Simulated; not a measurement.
**2H-VS2 monolayer in a perpendicular field**

Wanted: the out-of-plane response of the 2H-VS2 monolayer. A positive field points along +c.

Program: an electronic-structure code. Level of theory: plane-wave DFT, PBE-D3(BJ), built-in PAW. Results are calculated unless marked as measured.

### Step 1. Set-up

The cell holds 3 atoms: 2 S and 1 V. Cell: a = 3.170 Å, b = 3.170 Å, c = 37.448 Å, α = 90.0°, β = 90.0°, γ = 120.0°. Vacuum lies along c.

### Step 2. Relaxation

The starting cell is a guess, so the in-plane lattice and the atoms are relaxed first, with the slab cut off from its images along the normal.

File input.yaml:

```yaml
crystal:
  lattice:
    - [3.17, 0.0, 0.0]
    - [-1.585, 2.74530053, 0.0]
    - [0.0, 0.0, 37.4484923681]
  atoms:
    - { symbol: S, position: [0.3333333333, 0.6666666667, 0.4566271943] }
    - { symbol: V, position: [0.0, 0.0, 0.5], spin: 1.0 }
    - { symbol: S, position: [0.3333333333, 0.6666666667, 0.5433728057] }
  periodic: [true, true, false]
magnetization:
  spin_polarized: true
kpoints:
  mp_grid: { grid: [12, 12, 1] }
hamiltonian:
  xc: pbe
  dispersion: d3bj
scf:
  occupations: { method: fermi_dirac, width: 0.05 }
  convergence: { dr2_threshold: 1.0e-09 }
relax:
  f_tol: 0.004
  max_steps: 90
  cell: {}
output:
  write_potential: true
  write_density: true
  volumetric_format: npy
```

Started as:

```sh
dft run input.yaml --threads 2 --pin off --max-ram 3072MiB --backend cpu --events-out ev --progress --plain --runs-dir out
```

Numbers of over 12 decimals in the logs are rounded to 6 here.

The log of the run:

```text
Warning: relax.cell: scf.convergence.dr2_threshold = 1e-9 eV is looser than the 1.70918209669e-10 eV advised for a relaxation that steers and ends on the stress (1e-10 eV for each atom of the cell: 3, times the square of relax.cell.stress_2d_tol = 0.05 N/m over 13.2 Å (the atoms' height at the walk's start and 5 Å past either face), 3.774e-2 GPa, over a crystal's default 0.05). What an SCF threshold leaves in a stress goes as its square root, and in the free energy as the threshold itself, and one threshold admits the most on a small cell: [figures from the program's tests cut] Set scf.convergence.dr2_threshold to 1.70918209669e-10 eV or tighter. [rest of the remark cut]
Engine: dft, aarch64-unknown-linux-gnu
Pseudopotentials: kind: paw
Pseudopotential: S, paw, valence charge 6, recommended cutoff 420 eV (normal), S.paw
Pseudopotential: V, paw, valence charge 13, recommended cutoff 420 eV (normal), V.paw
Functional definition: PBE
  parameter kappa = 0.804
  parameter beta = 0.066725
  exchange = pbe_x(kappa = kappa, mu = beta*pi^2/3)
  correlation = pbe_c(beta = beta)
Crystal: 3 atoms, lattice volume = 325.899 Å³
Basis set: ecut = 420 eV, 6353 PW (Γ), exchange–correlation on 48×48×512 points (8 copies of the dense FFT grid, shifted against one another)
Bands: 17, of which v1, the nominal top of the filled ones, is band 13 counted from 1 (12 counted from 0)
Symmetry: 12 space group operations
Space group: P-6m2 (ITA 187), of the structure as read, at distance tolerance 6.9e-5 Å
Magnetic group: BNS 187.209 (UNI 1439), of the structure as read, at distance tolerance 6.9e-5 Å
k-points: 19 of 144 (time reversal used)
Non-local potential: S, projectors of the file, l = 0: 2, l = 1: 2, l = 2: 2
Non-local potential: V, projectors of the file, l = 0: 3, l = 1: 2, l = 2: 3, l = 3: 1
PAW form: soft (Blöchl's): semilocal exchange-correlation on the pseudo side does not see the compensation charge
PAW one-centre angular grid: S, 110 points (default); XC on 64 Gauss nodes
PAW one-centre angular grid: V, 590 points (default); XC on 64 Gauss nodes
Initial density: superposition of atomic densities (neutral atoms: chi_scale 0, normalization atom)
Starting moments: Σ|m| = 1 μB on 1 of 3 sites
Initial wavefunctions: pseudopotential atomic-orbital guess
Functional: x = pbe(κ = 0.804, μ = 0.219515), c = pbe(β = 0.066725)
SCF iter   1: F=—  HF=-4720.760770 eV  |F-HF|=—  |Δ(HF+E_count)|=         —  Δρ=1.50e-2 (↑1.50e-2 ↓1.18e-2)  dr2=2.61e0  dr2_m=3.65e-2  M=0.825 μB ∫|m|=0.988 μB  β_m=0.30  ethr=3.10e-3  ⟨swp⟩=15.3  Hψ=6065  notcnv=0
Mixer restart at iter 1: flushing history
preconditioner: auto → LDOS  [metal: Δε(μ)=0.010 eV  Ē_g=7.423 eV  σ=0.050 eV  W_gap=0.05  n_scr=20 (ndim 8)  ℏωp=8.5 eV  f_vac=0.799  D(μ)=1.34/eV (n_scr^D=10)]
spin=Collinear: LDOS preconditioning applied to the charge; magnetization (m = ρ↑ − ρ↓) channel mixes plain (no charge-response kernel on spin).
SCF iter   2: F=—  HF=-4719.910626 eV  |F-HF|=—  |Δ(HF+E_count)|=   8.50e-1  Δρ=7.14e-3 (↑7.14e-3 ↓6.59e-3)  dr2=5.96e-1  dr2_m=1.31e-2  M=0.856 μB ∫|m|=1.031 μB  β_m=0.41  ethr=3.10e-3  ⟨swp⟩=3.6  Hψ=1752  notcnv=0
SCF iter   3: F=—  HF=-4719.737518 eV  |F-HF|=—  |Δ(HF+E_count)|=   1.73e-1  Δρ=2.81e-3 (↑2.11e-3 ↓2.81e-3)  dr2=3.73e-2  dr2_m=3.33e-3  M=0.893 μB ∫|m|=1.080 μB  β_m=0.60  ethr=2.39e-3  ⟨swp⟩=3.2  Hψ=1234  notcnv=0
SCF iter   4: F=—  HF=-4719.784675 eV  |F-HF|=—  |Δ(HF+E_count)|=         —  Δρ=1.59e-3 (↑9.92e-4 ↓1.59e-3)  dr2=4.33e-3  dr2_m=4.44e-3  M=0.960 μB ∫|m|=1.197 μB  β_m=0.60  ethr=1.49e-4  ⟨swp⟩=3.5  Hψ=1716  notcnv=0
SCF iter   5: F=—  HF=-4719.787583 eV  |F-HF|=—  |Δ(HF+E_count)|=   2.91e-3  Δρ=9.68e-4 (↑9.68e-4 ↓7.53e-4)  dr2=3.91e-4  dr2_m=2.12e-3  M=0.973 μB ∫|m|=1.236 μB  β_m=0.80  ethr=1.73e-5  ⟨swp⟩=2.9  Hψ=1279  notcnv=0
SCF iter   6: F=—  HF=-4719.789136 eV  |F-HF|=—  |Δ(HF+E_count)|=   1.55e-3  Δρ=4.84e-4 (↑4.84e-4 ↓4.59e-4)  dr2=7.39e-3  dr2_m=1.46e-5  M=0.980 μB ∫|m|=1.271 μB  β_m=0.80  ethr=1.57e-6  ⟨swp⟩=3.4  Hψ=1658  notcnv=0
SCF iter   7: F=—  HF=-4719.788379 eV  |F-HF|=—  |Δ(HF+E_count)|=         —  Δρ=6.25e-5 (↑6.25e-5 ↓5.75e-5)  dr2=4.11e-5  dr2_m=4.24e-6  M=0.982 μB ∫|m|=1.283 μB  β_m=0.80  ethr=1.57e-6  ⟨swp⟩=3.7  Hψ=1627  notcnv=0
SCF iter   8: F=—  HF=-4719.788388 eV  |F-HF|=—  |Δ(HF+E_count)|=   9.44e-6  Δρ=1.98e-5 (↑1.07e-5 ↓1.98e-5)  dr2=6.32e-7  dr2_m=6.14e-7  M=0.982 μB ∫|m|=1.284 μB  β_m=0.90  ethr=1.65e-7  ⟨swp⟩=3.0  Hψ=1223  notcnv=0
SCF iter   9: F=—  HF=-4719.788390 eV  |F-HF|=—  |Δ(HF+E_count)|=   1.51e-6  Δρ=2.90e-6 (↑2.42e-6 ↓2.90e-6)  dr2=6.90e-8  dr2_m=1.38e-8  M=0.982 μB ∫|m|=1.285 μB  β_m=0.81  ethr=2.53e-9  ⟨swp⟩=3.2  Hψ=1452  notcnv=0
SCF iter  10: F=—  HF=-4719.788390 eV  |F-HF|=—  |Δ(HF+E_count)|=   3.98e-9  Δρ=1.17e-6 (↑1.16e-6 ↓1.17e-6)  dr2=2.35e-8  dr2_m=5.41e-10  M=0.982 μB ∫|m|=1.285 μB  β_m=0.90  ethr=2.76e-10  ⟨swp⟩=3.4  Hψ=1347  notcnv=0
SCF iter  11: F=—  HF=-4719.788390 eV  |F-HF|=—  |Δ(HF+E_count)|=   1.00e-8  Δρ=2.82e-7 (↑2.82e-7 ↓2.11e-7)  dr2=1.34e-9  dr2_m=2.03e-11  M=0.982 μB ∫|m|=1.285 μB  β_m=0.91  ethr=9.39e-11  ⟨swp⟩=2.7  Hψ=1106  notcnv=0
SCF iter  12: F=—  HF=-4719.788390 eV  |F-HF|=—  |Δ(HF+E_count)|=   1.14e-9  Δρ=3.92e-8 (↑3.92e-8 ↓2.68e-8)  dr2=1.77e-11  dr2_m=1.80e-12  M=0.982 μB ∫|m|=1.285 μB  β_m=0.96  ethr=5.38e-12  ⟨swp⟩=3.4  Hψ=1356  notcnv=0
SCF iter  13: F=-4719.788390 eV  HF=-4719.788390 eV  |F-HF|=6.91e-11  |Δ(HF+E_count)|=  5.48e-10  Δρ=4.45e-8 (↑4.45e-8 ↓3.48e-8)  dr2=3.38e-11  dr2_m=1.40e-13  M=0.982 μB ∫|m|=1.285 μB  ethr=1.00e-12  ⟨swp⟩=7.3  Hψ=3933  notcnv=0
SCF 1 converged in 13 iterations: F = -4719.788390 eV  dr2 = 3.38e-11
  greatest PAW one-centre occupation: 1.000 electrons in one spin orbital (limit 2), on the V atom at site 1 (counted from 0), in its partial waves of l = 0
relax step   1: F+E_penalty+E_count = -4719.78838986 eV  Δ(F+E_penalty+E_count) = +0.000e0 eV  max|allowed force component| = 1.925e0 eV/Å  Δτ_max = 0.0000 Å  P = -3.690 N/m  Ω = 325.899 Å³  fix = [c, alpha, beta]  reactions: c +0.000 N/m  (13 SCF iters, accepted)
Crystal: 3 atoms, lattice volume = 336.866 Å³
Basis set: ecut = 420 eV, 6701 PW (Γ), exchange–correlation on 48×48×512 points (8 copies of the dense FFT grid, shifted against one another)
Initial density: handed on by an earlier stage of this run
Starting moments: Σ|m| = 1 μB on 1 of 3 sites; this step starts from the density that it was given
Initial wavefunctions: those handed on with the density
iter 1 solved again at ethr=2.28e-4 eV; its pass at ethr=3.10e-3 eV (dr2=5.69e-2 eV) is discarded
[...]
SCF iter   6: F=—  HF=-4720.071458 eV  |F-HF|=—  |Δ(HF+E_count)|=   7.86e-8  Δρ=5.96e-6 (↑5.96e-6 ↓3.17e-6)  dr2=1.64e-7  dr2_m=2.67e-8  M=0.931 μB ∫|m|=1.111 μB  β_m=0.86  ethr=9.16e-9  ⟨swp⟩=3.2  Hψ=1394  notcnv=0
SCF iter   7: F=—  HF=-4720.071458 eV  |F-HF|=—  |Δ(HF+E_count)|=   2.26e-7  Δρ=1.16e-6 (↑1.16e-6 ↓1.10e-6)  dr2=2.39e-9  dr2_m=2.75e-9  M=0.931 μB ∫|m|=1.111 μB  β_m=0.93  ethr=6.56e-10  ⟨swp⟩=3.0  Hψ=1243  notcnv=0
SCF iter   8: F=—  HF=-4720.071458 eV  |F-HF|=—  |Δ(HF+E_count)|=   1.19e-7  Δρ=4.54e-7 (↑4.54e-7 ↓1.78e-7)  dr2=3.65e-10  dr2_m=2.42e-10  M=0.931 μB ∫|m|=1.111 μB  β_m=0.94  ethr=9.56e-12  ⟨swp⟩=3.7  Hψ=1585  notcnv=0
SCF iter   9: F=-4720.071458 eV  HF=-4720.071458 eV  |F-HF|=7.65e-10  |Δ(HF+E_count)|=   3.77e-9  Δρ=2.73e-7 (↑2.73e-7 ↓1.64e-7)  dr2=6.26e-10  dr2_m=2.82e-11  M=0.931 μB ∫|m|=1.111 μB  ethr=1.46e-12  ⟨swp⟩=8.1  Hψ=4802  notcnv=0
SCF 3 converged in 9 iterations: F = -4720.071458 eV  dr2 = 6.26e-10
relax step   3: F+E_penalty+E_count = -4720.07145797 eV  Δ(F+E_penalty+E_count) = -7.435e-2 eV  max|allowed force component| = 1.067e-1 eV/Å  Δτ_max = 0.0672 Å  P = -1.029 N/m  Ω = 324.478 Å³  energy of the carried Pulay correction = +3.080e-5 eV  fix = [c, alpha, beta]  reactions: c +0.000 N/m  (9 SCF iters, accepted)
[...]
relax step   4: F+E_penalty+E_count = -4720.07524522 eV  Δ(F+E_penalty+E_count) = -3.787e-3 eV  max|allowed force component| = 3.277e-2 eV/Å  Δτ_max = 0.0001 Å  P = -0.197 N/m  Ω = 320.887 Å³  energy of the carried Pulay correction = +1.092e-4 eV  fix = [c, alpha, beta]  reactions: c +0.000 N/m  (9 SCF iters, accepted)
[...]
relax step   5: F+E_penalty+E_count = -4720.07541498 eV  Δ(F+E_penalty+E_count) = -1.698e-4 eV  max|allowed force component| = 1.705e-3 eV/Å  Δτ_max = 0.0013 Å  P = -0.003 N/m  Ω = 320.200 Å³  energy of the carried Pulay correction = +1.243e-4 eV  fix = [c, alpha, beta]  reactions: c +0.000 N/m  (7 SCF iters, accepted)
Initial wavefunctions: pseudopotential atomic-orbital guess (no wavefunctions were taken with the density)
iter 1 solved again at ethr=1.89e-7 eV; its pass at ethr=3.10e-3 eV (dr2=4.72e-5 eV) is discarded
SCF iter   1: F=—  HF=-4720.075270 eV  |F-HF|=—  |Δ(HF+E_count)|=         —  Δρ=4.37e-6 (↑4.30e-6 ↓4.37e-6)  dr2=1.48e-7  dr2_m=2.51e-9  M=0.912 μB ∫|m|=1.072 μB  β_m=0.65  ethr=1.89e-7  ⟨swp⟩=5.7  Hψ=9243  notcnv=0
preconditioner: auto → LDOS  [metal: Δε(μ)=0.008 eV  Ē_g=7.347 eV  σ=0.050 eV  W_gap=0.04  n_scr=18 (ndim 8)  ℏωp=8.6 eV  f_vac=0.811  D(μ)=1.09/eV (n_scr^D=8)]
spin=Collinear: LDOS preconditioning applied to the charge; magnetization (m = ρ↑ − ρ↓) channel mixes plain (no charge-response kernel on spin).
SCF iter   2: F=—  HF=-4720.075271 eV  |F-HF|=—  |Δ(HF+E_count)|=   7.40e-7  Δρ=2.34e-6 (↑2.34e-6 ↓1.67e-6)  dr2=2.62e-8  dr2_m=1.37e-9  M=0.912 μB ∫|m|=1.072 μB  β_m=0.58  ethr=5.90e-10  ⟨swp⟩=3.7  Hψ=1677  notcnv=0
SCF iter   3: F=—  HF=-4720.075271 eV  |F-HF|=—  |Δ(HF+E_count)|=   3.17e-8  Δρ=5.53e-7 (↑5.53e-7 ↓5.45e-7)  dr2=1.89e-9  dr2_m=5.22e-11  M=0.912 μB ∫|m|=1.072 μB  β_m=0.59  ethr=1.05e-10  ⟨swp⟩=2.9  Hψ=1133  notcnv=0
SCF iter   4: F=—  HF=-4720.075271 eV  |F-HF|=—  |Δ(HF+E_count)|=   6.36e-8  Δρ=3.17e-7 (↑3.17e-7 ↓2.40e-7)  dr2=4.47e-10  dr2_m=1.46e-11  M=0.912 μB ∫|m|=1.072 μB  β_m=0.60  ethr=7.55e-12  ⟨swp⟩=3.2  Hψ=1410  notcnv=0
SCF iter   5: F=-4720.075271 eV  HF=-4720.075271 eV  |F-HF|=8.51e-9  |Δ(HF+E_count)|=   2.94e-8  Δρ=1.12e-7 (↑1.12e-7 ↓8.39e-8)  dr2=4.81e-11  dr2_m=3.31e-12  M=0.912 μB ∫|m|=1.072 μB  ethr=1.79e-12  ⟨swp⟩=10.0  Hψ=4948  notcnv=0
SCF 6 converged in 5 iterations: F = -4720.075271 eV  dr2 = 4.81e-11
relax step   6: F+E_penalty+E_count = -4720.07527117 eV  Δ(F+E_penalty+E_count) = +1.438e-4 eV  max|allowed force component| = 1.772e-3 eV/Å  Δτ_max = 0.0000 Å  P = -0.000 N/m  Ω = 320.200 Å³  fix = [c, alpha, beta]  reactions: c +0.000 N/m  stress off target by 3.59e-4 N/m on what of the cell is left free  SCF on the basis re-selected at this cell (its energy is not comparable with the rows above)  (5 SCF iters)
basis re-selected at this cell: Δ(F+E_penalty+E_count) = +1.438e-4 eV, ΔP = +0.002 N/m vs the last step (what re-selecting the basis moved, of the pressure what is left beyond the Pulay correction that the steps carried, after the strain that the cell walked since its last selection, with what the two solves' SCF thresholds leave and, on support functions, any second-order correction that the steps lacked; it is no m [...]
WARN: The output density's exchange-correlation potential varies sharply where the density is thin. Do not read a vacuum level from v_tot or v_xc, or from such a field of the output density. On a cell that repeats whose density bears no net charge and no dipole along the vacuum's axis use v_es (v_loc + v_h of the components); under efield.dipole_correction with no amplitude use v_es + v_field, which holds any externa [...]
SCF converged after 5 iterations
Magnetization: 0.9120 μB (12.9560 up, 12.0440 down)
Absolute magnetization: 1.0716 μB (∫|ρ↑−ρ↓|, with the PAW one-centre terms)
Spin contamination: 0.0166 ħ² per cell (⟨S²⟩ above its minimum at these occupations)
Per-site moments (μB) at R_I (Å): [(-0.022593, 0.969014), (0.742268, 0.969014), (-0.022593, 0.969014)]
Free energy (F): -4720.075271 eV
Harris-Foulkes:  -4720.075271 eV  (|F-HF|=8.51e-9)
Internal energy: -4720.066272 eV  (E = F + TS)
E sigma→0 (E₀):  -4720.070772 eV
Entropy (-TS):   -0.008999 eV (-3.000 meV/atom)
Fermi energy:    -5.935793 eV
--- Per-component energies (eV) ---
  E_band       = -590.767357
  E_kinetic    = 551.104315
  E_local      = -54617.079043  (includes V_loc(G=0)·N_el)
  E_nonlocal   = 10.382512
  E_hartree    = 27006.309127
  E_xc         = -325.299996
  E_vxc        = -341.071374  (∫ρ·V_xc dr)
  E_paw        = -2312.773848  (= ΣΔE_a)
  E_vpaw       = -206.722072  (= ΣTr[D̂ρ^β])
  E_aug_tail   = 0.000268  (compensation charges beyond the density's cutoff)
  E_ewald      = 24968.188766
  E_disp       = -0.898373  (pairwise vdW)
  E_smearing   = -0.008999  (= −TS)
  E_closure    = 0.000000  (closes the sum)
  Σ components = -4720.075271   (vs F -4720.075271, Δ=0.00e0)
--- Forces (eV/Å), atoms counted from 1 ---
  atom   1  S      0.00000000    -0.00000000    -0.00177227
  atom   2  V      0.00000000     0.00000000     0.00000000
  atom   3  S     -0.00000000    -0.00000000     0.00177227
  max |Σ_I F_I| component: 9.25e-17 eV/Å
--- 2D stress c σ (N/m, compression-positive) ---
       -0.000359      -0.000000      -0.000000
        0.000000      -0.000359       0.000000
        0.000000       0.000000       0.000000
  P = ½ c Tr σ = -0.0004 N/m
--- Band table (eV; the first three rows and the last of 38) ---
  k-point 0 ↑: bands = [... 9 lower, -7.5073, -6.9694, -6.9694, -5.8875, -3.2965, -3.2965, -3.1502, -3.1502]
  k-point 1 ↑: bands = [... 9 lower, -7.7486, -7.1071, -6.8718, -5.9298, -3.5050, -3.4561, -3.2920, -3.1905]
  k-point 2 ↑: bands = [... 9 lower, -7.7779, -7.4393, -6.8961, -6.1084, -3.9740, -3.7319, -3.6379, -2.9528]
  k-point 18 ↓: bands = [... 9 lower, -9.1725, -8.9858, -7.3670, -5.1442, -3.9582, -3.1880, -2.9056, -1.9114]
  the weakly bound empty levels are not read free of the cell's end (no_gap_told)
--- Relaxed structure (5 steps of the walk, 5 accepted, 1 SCFs on fresh bases) ---
  F+E_penalty+E_count = -4720.07527117 eV   max|allowed force component| = 1.772e-3 eV/Å   (the final SCF, on the basis selected at the relaxed cell)
  cell:  # Å, volume = 320.2000 Å³
    - [3.142159, 0.0, 0.0]
    - [-1.571080, 2.721190, 0.0]
    - [0.0, 0.0, 37.4484923681]
  atoms:
    - { symbol: S, position: [0.333333, 0.666667, 0.460147] }
    - { symbol: V, position: [0, -2.878355989888597e-17, 0.5] }
    - { symbol: S, position: [0.333333, 0.666667, 0.539853] }
```

Run time: 59 s. Hardware: 2 threads of Arm Neoverse V2, shared host; peak memory 0.63 GiB; 1.9 min of CPU time.

The steps of the relaxation:

| step | energy less that of the first step (eV) | largest force component (eV/Å) | volume (Å³) |
| --- | --- | --- | --- |
| 1 | 0.0000 | 1.9251 | 325.90 |
| 2 | -0.2087 | 0.7220 | 336.87 |
| 3 | -0.2831 | 0.1067 | 324.48 |
| 4 | -0.2869 | 0.0328 | 320.89 |
| 5 | -0.2870 | 0.0017 | 320.20 |
| 6* | -0.2869 | 0.0018 | 320.20 |

Relaxation steps marked * repeat the geometry before them on a plane-wave basis chosen anew for their cell, so energy and pressure can jump there.

Forces are held to the 12 operations that the run works with; a distortion that breaks them can't arise in this run.

| cell as run | before | after | change |
| --- | --- | --- | --- |
| a (Å) | 3.170 | 3.142 | -0.9 % |
| b (Å) | 3.170 | 3.142 | -0.9 % |

The atoms that moved most (Å, along periodic axes as changes of fractional coordinates times the final cell, across vacuum about the mean position):

| atom | dx | dy | dz | length |
| --- | --- | --- | --- | --- |
| S1 | 0.000 | 0.000 | 0.132 | 0.132 |
| S3 | 0.000 | 0.000 | -0.132 | 0.132 |

Final coordinates:

```xyz
3
Lattice="3.1422 0.0000 0.0000 -1.5711 2.7212 0.0000 0.0000 0.0000 37.4485" Properties=species:S:1:pos:R:3
S     0.0000    1.8141   17.2318
V     0.0000    0.0000   18.7242
S     0.0000    1.8141   20.2167
```

This step gave:

| Quantity | Value |
| --- | --- |
| energy at zero smearing | -4720.0708 eV |
| total moment | 0.9120 μB |
| site moments | -0.02259, 0.7423, -0.02259 μB |

Site moment by atom:

| atom | site moment (μB) |
| --- | --- |
| S1 | -0.023 |
| V2 | 0.742 |
| S3 | -0.023 |

The lattice constant a goes from 3.170 to 3.142 Å.

(Part 1 of 2 ends here.)

[Logs are printed without paths, hosts, clocks, repeated set-up lines and the standing remarks that a program may print on its own settings, such as how far it seeks lower states.]

[Hosts, paths, dates, database ids (printed as entryN), source tags and the programs' standing remarks are cut or masked in the printed files.]

[Maps of the electrostatic potential energy from the program leave out the sawtooth potential of an applied field or a dipole correction, so their vacuum need not be flat; planar profiles and work functions include it.]
